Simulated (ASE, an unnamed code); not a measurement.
**MgF2(100) slab (72 atoms): a short ab initio trajectory**

How do the atoms of MgF2(100) slab (72 atoms) move, and what local order do they keep?

Program: the unnamed code. Level of theory: Kohn-Sham DFT, LDA, PAW (set soft_2), plane waves. Results are calculated unless marked as measured.

This is a report of a sequence of runs, with most program output left out.

**1. Set-up**

The cell holds 72 atoms: 24 Mg and 48 F. Its edges and angles: a = 9.156 Å, b = 9.242 Å, c = 18.752 Å, α = 90.0°, β = 90.0°, γ = 90.0°. It derives from MgF2 (rutile). Rutile MgF2 (cell 4.621, 4.621, 3.052, 90, 90, 90), (100) slab of 2 repeat layers, 3 x 2 surface cells, 10 Å of vacuum; atoms within 2.77 Å of the bottom held; every coordinate displaced by a Gaussian of 0.07 Å. Vacuum lies along c.

What the set-up can't give: Sampling is at Γ alone, for a cell whose shortest periodic width is 9 Å.

**2. Single point at the start**

A single point comes first, to see the forces before anything moves.

Contents of input.yaml:

```yaml
crystal:
  lattice:
    - [9.156, 0.0, 0.0]
    - [0.0, 9.242, 0.0]
    - [0.0, 0.0, 18.75217]
  atoms:
    - { symbol: Mg, position: [0.00838, 0.49837, 0.31221] }
    - { symbol: Mg, position: [0.16977, 0.2557, 0.43635] }
    - { symbol: F, position: [0.00612, 0.34844, 0.38659] }
    - { symbol: F, position: [0.00577, 0.15218, 0.47898] }
    - { symbol: F, position: [0.16934, 0.09071, 0.35929] }
    - { symbol: F, position: [0.16111, 0.3941, 0.2686] }
    - { symbol: Mg, position: [0.00893, 0.49428, 0.55742] }
    - { symbol: Mg, position: [0.16497, 0.24141, 0.68469] }
[... 60 atom lines left out ...]
    - { symbol: F, position: [0.68414, 0.85812, 0.64417] }
    - { symbol: F, position: [0.67169, 0.65176, 0.72601] }
    - { symbol: F, position: [0.82587, 0.59418, 0.60776] }
    - { symbol: F, position: [0.83634, 0.89737, 0.51562] }
kpoints:
  mp_grid: { grid: [1, 1, 1] }
hamiltonian:
  xc: lda
scf:
  occupations: { method: fixed }
output:
  forces: true
```

Run with:

```bash
$ dft run input.yaml --threads 4 --pin off --max-ram 8192MiB --backend cpu --events-out ev --progress --plain --runs-dir out
```

Run time: 14 s. Hardware: 4 threads of Arm Neoverse V1, shared host; peak memory 1.6 GiB.

Numbers from this run:

* free energy: -83846.6084 eV
* free energy per atom: -1164.5362 eV/atom
* SCF cycles: 9
* r.m.s. force component: 0.9749 eV/Å
* longest force: 5.325 eV/Å
* Fermi energy: -2.36 eV

The r.m.s. force component of 0.97 eV/Å sets the starting point.

Neighbours are counted within 2.58 Å (F-Mg).

Length of the force by element and coordination:

```
element  coordination  atoms  mean length of the force (eV/Å)  spread  least  most
      F           all     48                             1.24   0.649  0.378  3.57
      F             2     12                             1.47   0.503  0.786  2.32
      F             3     36                             1.16   0.674  0.378  3.57
     Mg           all     24                             1.91   0.993  0.409  5.33
     Mg             5     12                             2.30    1.08  0.811  5.33
     Mg             6     12                             1.52   0.710  0.409  3.27
```

**3. Dynamics at 600 K**

Without a thermostat the total energy must stay constant, which tests forces and time step. The time step is 1.0 fs.

input.yaml, the sections that differ from step 2:

```yaml
md:
  timestep: 1.0
  n_steps: 276
  ensemble: nve
  temperature: 600
  initial_velocities: maxwell_boltzmann
  seed: 5163
  constraints:
    - { sites: [0, 2, 4, 5, 12, 14, 16, 17, 24, 26, 28, 29, 36, 38, 40, 41, 48, 50, 52, 53, 60, 62, 64, 65], fix: xyz }
# crystal, kpoints, hamiltonian, scf, output: as in step 2
```

The job ended after 27 min (4 threads; peak memory 1.8 GiB).

The program notes that it switched symmetry off.

The trajectory, sampled:

```
time (fs)  T (K)  potential (meV/atom)  conserved (meV/atom)
      0.0    600                   0.0                  0.00
     18.0    763                 -14.1                 -0.03
     37.0    575                   2.1                 -0.01
     55.0    624                  -2.1                 -0.02
     74.0    641                  -3.5                 -0.01
     92.0    668                  -5.9                 -0.02
    110.0    664                  -5.5                 -0.03
    129.0    596                   0.4                 -0.01
    147.0    705                  -9.1                 -0.03
    166.0    666                  -5.7                 -0.02
    184.0    691                  -7.9                 -0.02
    202.0    554                   3.9                  0.00
    221.0    627                  -2.3                 -0.01
    239.0    760                 -13.8                 -0.03
    258.0    642                  -3.7                 -0.02
    276.0    616                  -1.4                 -0.01
```

Mean square displacement from the first frame to the last: Mg 0.033 Å², F 0.047 Å².

The mean square displacement by time lag:

```
time lag (fs)   F (Å²)  Mg (Å²)
          1.0   5.2e-5   5.1e-5
          6.0  0.00185  0.00181
         12.0  0.00711  0.00694
         18.0   0.0150   0.0145
         29.0   0.0325   0.0302
         35.0   0.0418   0.0376
         40.0   0.0485   0.0425
         46.0   0.0550   0.0466
         52.0   0.0597   0.0490
         58.0   0.0627   0.0501
         63.0   0.0641   0.0504
         75.0   0.0653   0.0504
         80.0   0.0656   0.0503
         86.0   0.0661   0.0500
         92.0   0.0669   0.0494
         98.0   0.0678   0.0484
        103.0   0.0685   0.0473
        109.0   0.0694   0.0459
        120.0   0.0706   0.0436
        126.0   0.0708   0.0429
        132.0   0.0708   0.0427
        138.0   0.0704   0.0431
```

Over the second half of 276 fs the temperature averages 656 K with swings of 54 K r.m.s. The conserved energy stays within 0.046 meV/atom, peak to peak. From first frame to last F has the largest mean square displacement, 0.047 Å² at the end; the farthest move is 0.73 Å. The run spans 0.28 ps, too short for its means to be equilibrium values.

**4. Structure statistics late in the run**

The g(r) is a mean over the second half; what follows it is taken at the last frame.

Bonds before and after, by the cutoffs listed below:

```
pair  bonds before  bonds after  mean before (Å)  mean after (Å)  spread before (Å)  spread after (Å)
F-Mg           132          132            1.992           1.990              0.102             0.116
```

Mean of 14 frames; normalised to the volume that the atoms fill. Pair distribution functions g(r), in bins of 0.1 Å:

```
r (Å)  total   F-F  F-Mg  Mg-Mg
 1.65   0.00  0.00  0.00   0.00
 1.75   0.46  0.00  1.04   0.00
 1.85   2.03  0.00  4.56   0.00
 1.95   3.67  0.00  8.25   0.00
 2.05   2.37  0.00  5.34   0.00
 2.15   0.89  0.00  2.00   0.00
 2.25   0.39  0.18  0.70   0.00
 2.35   0.19  0.32  0.10   0.00
 2.45   0.36  0.76  0.04   0.00
 2.55   0.64  1.41  0.04   0.00
 2.65   0.94  2.12  0.00   0.00
 2.75   1.44  3.24  0.00   0.00
 2.85   1.62  3.51  0.00   0.52
 2.95   1.48  2.89  0.01   1.76
 3.05   1.15  1.86  0.02   2.81
 3.15   0.79  1.36  0.13   1.12
 3.25   0.54  0.83  0.26   0.53
 3.35   0.61  0.52  0.64   0.87
 3.45   1.06  0.46  1.28   2.53
 3.55   1.48  0.22  1.87   4.91
 3.65   1.25  0.09  1.76   3.83
 3.75   0.75  0.26  0.98   1.80
 3.85   0.69  0.58  0.84   0.55
 3.95   0.79  0.83  0.90   0.16
 4.05   0.91  0.60  1.45   0.03
 4.15   0.77  0.29  1.44   0.03
 4.25   0.49  0.19  0.91   0.04
 4.35   0.58  0.51  0.75   0.17
 4.45   0.84  0.81  0.90   0.73
 4.55   1.31  1.14  1.49   1.30
 4.65   1.61  1.27  2.06   1.24
 4.75   1.37  1.04  1.87   0.70
 4.85   1.01  1.12  1.10   0.18
 4.95   0.94  1.65  0.45   0.03
 5.05   0.85  1.74  0.17   0.02
 5.15   0.75  1.53  0.14   0.06
 5.25   0.69  1.16  0.31   0.30
 5.35   0.69  0.70  0.60   0.98
 5.45   1.05  0.84  0.90   2.44
 5.55   1.21  1.08  0.80   3.35
 5.65   1.06  0.83  0.77   3.11
 5.75   0.95  0.75  1.04   1.40
 5.85   0.84  0.57  1.19   0.55
 5.95   0.77  0.42  1.25   0.23
```

Bonds by pair of elements; cutoffs follow the first minimum of g(r), held within bounds set by covalent radii, and pairs that aren't listed don't count as bonded:

```
pair A-B  cutoff (Å)  bonds  mean length (Å)  spread (Å)  shortest (Å)  B about A  A about B
    F-Mg        2.63    132             1.99       0.116          1.73       2.75        5.5
```

How many atoms have how many bonded neighbours:

```
element  mean   2   3   5   6
      F  2.75  12  36   0   0
     Mg   5.5   0   0  12  12
```

Bond angles, per cent of each kind in bins of 5°:

```
angle (°)  F-Mg-F  Mg-F-Mg
    65–70     0.3      0.0
    70–75     3.3      0.0
    75–80     7.0      0.0
    80–85    12.0      0.0
    85–90    15.0      0.0
    90–95    15.7      5.8
   95–100    13.3     14.2
  100–105     8.3     12.5
  105–110     3.7      5.8
  110–115     1.3      2.5
  115–120     0.0      4.2
  120–125     0.0     10.8
  125–130     0.0     17.5
  130–135     0.0     20.0
  135–140     0.0      4.2
  140–145     0.0      0.8
  145–150     0.3      1.7
  150–155     0.0      0.0
  155–160     1.7      0.0
  160–165     2.3      0.0
  165–170     3.7      0.0
  170–175     6.0      0.0
  175–180     6.0      0.0
```

Bond angles (no mean is given where the spread exceeds 20°):

```
  angle  count  mean (°)  spread (°)
 F-Mg-F    300         -           -
Mg-F-Mg    120       118        14.9
```

Bond length by coordination (bonds to H left out):

```
element  coordination  atoms  mean bond length (Å)
      F             2     12                  1.96
      F             3     36                  2.00
     Mg             5     12                  1.99
     Mg             6     12                  1.99
```

First main peaks of g(r), for some of the pairs, lie near 2.86 Å (F-F) and 1.97 Å (F-Mg). By these cutoffs 75 % of F atoms have 3 and 50 % of Mg atoms have 5 and as many 6 bonded neighbours. Bonds at F atoms with 2 neighbours average 1.96 Å, against 2.00 Å at those with 3.

**5. Single point at the last frame**

The last frame is solved again with fuller output, to read the electronic structure of a thermally displaced geometry.

Contents of input.yaml:

```yaml
crystal:
  lattice:
    - [9.156, 0.0, 0.0]
    - [0.0, 9.242, 0.0]
    - [0.0, 0.0, 18.75217]
  atoms:
    - { symbol: Mg, position: [0.00838, 0.49837, 0.31221] }
    - { symbol: Mg, position: [0.16425, 0.26734, 0.43315] }
    - { symbol: F, position: [0.00612, 0.34844, 0.38659] }
    - { symbol: F, position: [0.99317, 0.17782, 0.48172] }
    [... 62 atom lines left out ...]
    - { symbol: Mg, position: [0.64764, 0.01655, 0.57375] }
    - { symbol: Mg, position: [0.8362, 0.7411, 0.68284] }
    - { symbol: F, position: [0.65715, 0.88116, 0.65276] }
    - { symbol: F, position: [0.66156, 0.67722, 0.73103] }
    - { symbol: F, position: [0.83174, 0.59912, 0.61239] }
    - { symbol: F, position: [0.81321, 0.90113, 0.51693] }
kpoints:
  mp_grid: { grid: [1, 1, 1] }
hamiltonian:
  xc: lda
scf:
  occupations: { method: fixed }
output:
  forces: true
  populations: intrinsic
  dos:
    method: { smearing: { sigma: 0.15 } }
    de: 0.1
    projected: { site_lists: { F: [F], Mg: [Mg] } }
  eigenvalues: true
  write_density: true
  write_potential: true
  volumetric_format: npy
  elf: true
```

The job ended after 21 s (4 threads; peak memory 1.7 GiB; 78 s of CPU time).

The program notes that the exchange-correlation potential is rough where the density is thin.

Numbers from this run:

* free energy: -83846.7092 eV
* free energy per atom: -1164.5376 eV/atom
* SCF cycles: 8
* r.m.s. force component: 0.8822 eV/Å
* longest force: 5.054 eV/Å
* Fermi energy: -2.529 eV
* gap (highest filled to lowest empty level): 4.946 eV

Neighbours are counted within 2.63 Å (F-Mg), the cutoffs taken from the dynamics.

Length of the force by element and coordination:

```
element  coordination  atoms  mean length of the force (eV/Å)  spread  least  most
      F           all     48                             1.17   0.599  0.240  3.40
      F             2     12                             1.37   0.463  0.524  2.30
      F             3     36                             1.10   0.623  0.240  3.40
     Mg           all     24                             1.67   0.877  0.412  5.05
     Mg             5     12                             1.95    1.04  0.833  5.05
     Mg             6     12                             1.39   0.543  0.412  2.23
```

Intrinsic-atomic-orbital charges by element and coordination:

```
element  coordination  atoms  mean charge (e)  spread   least    most
      F           all     48           -0.827  0.0105  -0.851  -0.817
      F             2     12           -0.845   0.004  -0.851  -0.840
      F             3     36           -0.822  0.0024  -0.827  -0.817
     Mg           all     24             1.65  0.0167    1.63    1.68
     Mg             5     12             1.67   0.004    1.67    1.68
     Mg             6     12             1.64  0.0025    1.63    1.64
```

Density of states as counts of states in windows of 1 eV (from the Fermi level), total and the larger projections:

```
from (eV)  to (eV)  total   F p
      -18       -7    0.0   0.0
       -7       -6    0.1   0.1
       -6       -5   15.6  14.5
       -5       -4   47.5  45.0
       -4       -3   62.7  60.9
       -3       -2   78.7  77.4
       -2       -1   62.7  61.9
       -1        0   19.8  19.6
        0        1    0.8   0.7
        1        4    0.0   0.0
        4        5    1.6   0.0
```

With fixed occupations the program's Fermi level is the highest filled level; weight inside the gap is the broadening of levels at its edges.

Between -26 and -18 eV lie 96 more states.

The stored curve holds about 384 of the 576 electrons; the rest, give or take the few that broadening carries across the Fermi level, lie in deeper levels below its range.

The levels nearest the highest filled one (over half full), pooled over k-points and spins:

```
level less the highest filled one (eV)  occupation
                                -0.769           2
                                -0.681           2
                                -0.635           2
                                -0.512           2
                                -0.295           2
                                     0           2
                                  4.95           0
                                  5.40           0
                                  6.53           0
                                  6.56           0
                                  6.95           0
                                  7.07           0
```

Planar average of the electrostatic potential energy along the normal, with the Fermi level as zero, after a running mean with a triangular window 4 Å wide at its base:

```
height (Å)  potential energy (eV)
       0.0                   8.46
       0.6                   8.47
       1.0                   8.47
       1.6                   8.48
       2.2                   8.48
       2.6                   8.42
       3.2                   7.99
       3.7                   7.25
       4.2                   5.57
       4.8                   3.28
       5.3                   1.60
       5.9                  -0.19
       6.4                  -1.19
       6.9                  -1.49
       7.5                  -1.49
       7.9                  -1.34
       8.5                  -1.01
       9.1                  -0.79
       9.5                  -0.79
      10.1                  -0.92
      10.7                  -1.25
      11.1                  -1.42
      11.7                  -1.50
      12.2                  -1.36
      12.7                  -0.53
      13.3                   1.16
      13.8                   2.84
      14.4                   5.22
      14.9                   7.02
      15.4                   7.82
      16.0                   8.31
      16.4                   8.40
      17.0                   8.42
      17.6                   8.44
      18.0                   8.44
      18.6                   8.45
```

Valence density in the cb plane at fractional x = 0.331, with atoms of Mg and F within 0.2 Å of it. It is the smooth field of the valence electrons, not physical close to the nuclei.

Values in units of 1e0 e/Å³, 11 rows by 16 columns, each cell a mean:
```
0.0 0.0 0.0 0.0 0.6 2.5 0.5 0.1 0.6 2.0 2.7 0.1 0.0 0.0 0.0 0.0
0.0 0.0 0.0 0.0 0.0 0.4 5.9 0.2 0.0 0.6 4.0 0.1 0.0 0.0 0.0 0.0
0.0 0.0 0.0 0.0 0.0 0.1 1.3 0.4 0.1 0.1 0.2 0.6 0.1 0.0 0.0 0.0
0.0 0.0 0.0 0.0 0.0 0.0 0.1 5.1 1.2 0.0 0.1 5.8 1.0 0.0 0.0 0.0
0.0 0.0 0.0 0.0 0.4 1.2 0.1 1.4 1.0 1.2 0.1 0.9 0.2 0.0 0.0 0.0
0.0 0.0 0.0 0.0 2.8 7.8 0.1 0.0 3.1 6.3 0.2 0.0 0.0 0.0 0.0 0.0
0.0 0.0 0.0 0.0 0.1 0.7 3.3 0.1 0.1 0.8 3.6 0.1 0.0 0.0 0.0 0.0
0.0 0.0 0.0 0.0 0.0 0.6 4.0 0.1 0.0 0.4 2.3 0.1 0.0 0.0 0.0 0.0
0.0 0.0 0.0 0.0 0.0 0.0 0.2 1.2 0.2 0.0 0.1 2.4 0.8 0.0 0.0 0.0
0.0 0.0 0.0 0.0 0.0 0.1 0.1 5.6 0.7 0.1 0.1 3.8 1.3 0.0 0.0 0.0
0.0 0.0 0.0 0.0 1.9 7.4 0.1 0.5 2.6 7.6 0.1 0.1 0.1 0.0 0.0 0.0
```
Columns run along c (18.8 Å), rows up along b (9.2 Å). Atoms in or near the plane, at fractional coordinates: Mg at (0.32, 0.50), F at (0.39, 0.35), F at (0.47, 0.14), Mg at (0.56, 0.51), F at (0.64, 0.36), F at (0.73, 0.16), Mg at (0.32, 0.01), F at (0.40, 0.84), F at (0.48, 0.65), Mg at (0.57, 0.01), F at (0.64, 0.89), F at (0.73, 0.66).

Electrostatic potential energy in the cb plane at fractional x = 0.331, with atoms of Mg and F within 0.2 Å of it. With pseudopotentials it is smooth inside the atoms' cores, unlike the true potential.

Ten even steps from '0' (-44 eV) to '9' (6 eV), each cell a mean:
```
99999999999861037999998611576899999999999999
99999999999987678689999877720399999999999999
99999999999998884028999988820399999999999999
99999999999999994017999999975799999999999999
99999999999999998568999999998889999999999999
99999999999999999998768999998885589999999999
99999999999999999998204999998870059999999999
99999999999988889998103888899982169999999999
99999999999875578999757755789998899999999999
99999999999850037999998400489999999999999999
99999999999840027999998400389999999999999999
99999999999863268899998633677999999999999999
99999999999988784159999877721599999999999999
99999999999999981028999999810499999999999999
99999999999999995258999999965789999999999999
99999999999999999888999999999888899999999999
99999999999999999998669999999984159999999999
99999999999998899996006988999982029999999999
99999999999887778997116876789996369999999999
99999999999862148999778611489999999999999999
99999999999850017999998400279999999999999999
```
Columns run along c (18.8 Å; values clipped at the 3rd and 97th percentile), rows up along b (9.2 Å). Atoms in or near the plane, at fractional coordinates: Mg at (0.32, 0.50), F at (0.39, 0.35), F at (0.47, 0.14), Mg at (0.56, 0.51), F at (0.64, 0.36), F at (0.73, 0.16), Mg at (0.32, 0.01), F at (0.40, 0.84), F at (0.48, 0.65), Mg at (0.57, 0.01), F at (0.64, 0.89), F at (0.73, 0.66).

Mean intrinsic-atomic-orbital charges: F -0.83, Mg +1.65 e. The potential slopes across the vacuum by 0.018 eV/Å: the slab bears a dipole, and with periodic images along the normal there is no flat vacuum level to read.

Local excerpt of 8 atoms (numbers count through the whole input) about Mg20, which bears the longest force among the free atoms; x, y, z are measured from there.

```
atom      x      y      z  distance (Å)  bonds  intrinsic-atomic-orbital charge (e)     Fx     Fy  Fz (eV/Å)
Mg20   0.00   0.00   0.00          0.00      5                                 1.68   1.62  -1.82      -0.03
 F21  -1.23   0.86  -0.98          1.79      3                                -0.82  -2.14   0.79      -0.48
 F34   1.54  -1.00   0.50          1.90      2                                -0.84   0.65   0.60       0.36
 F22  -1.41  -1.01   0.81          1.91      2                                -0.84  -0.14   0.91      -0.50
 F23  -0.01  -1.30  -1.59          2.06      3                                -0.82  -0.26   0.15       0.39
 F33   1.59   0.94  -0.93          2.07      3                                -0.82   0.43  -0.12       0.53
 Mg8  -2.91  -0.33  -0.22          2.94      5                                 1.67   0.52   0.54       0.76
Mg32   3.19  -0.09  -0.11          3.20      5                                 1.67   0.00  -1.25      -0.51
```

The column of bonds counts only the pairs F-Mg within 2.63 Å; other neighbours, such as metal atoms beside each other in a compound, aren't counted, and periodic images can show an atom twice.

**6. Summary of results**

| Property | Result |
| --- | --- |
| mean temperature, second half | 655.8 K |
| temperature swing, second half | 53.96 K |
| slope of the conserved energy against time, by least squares | -0.0042 meV/atom/ps |
| free energy per atom | -1164.5376 eV/atom |
| r.m.s. force component | 0.8822 eV/Å |
| gap (highest filled to lowest empty level) | 4.946 eV |
| wall time of the 3 DFT runs | 28 min |

Over the second half of 276 fs the temperature averages 656 K with swings of 54 K r.m.s. The conserved energy stays within 0.046 meV/atom, peak to peak. The run spans 0.28 ps, too short for its means to be equilibrium values. Counting bonds as in the table, 75 % of F atoms have 3 and 50 % of Mg atoms have 5 and as many 6 bonded neighbours. The highest filled and lowest empty levels differ by 4.95 eV at Γ alone; the mesh holds the band edges only if they fold onto it, so the gap at this level can be narrower or closed, and states at the surface or the caps may set it.

**Limits.** The slab bears a dipole and has periodic images along its normal, so a spurious field crosses the vacuum.

[Logs are printed without paths, hosts, clocks, repeated set-up lines and the standing remarks that a program may print on its own settings, such as how far it seeks lower states.]

[Hosts, paths, dates, database ids (printed as entryN), source tags and the programs' standing remarks are cut or masked in the printed files.]
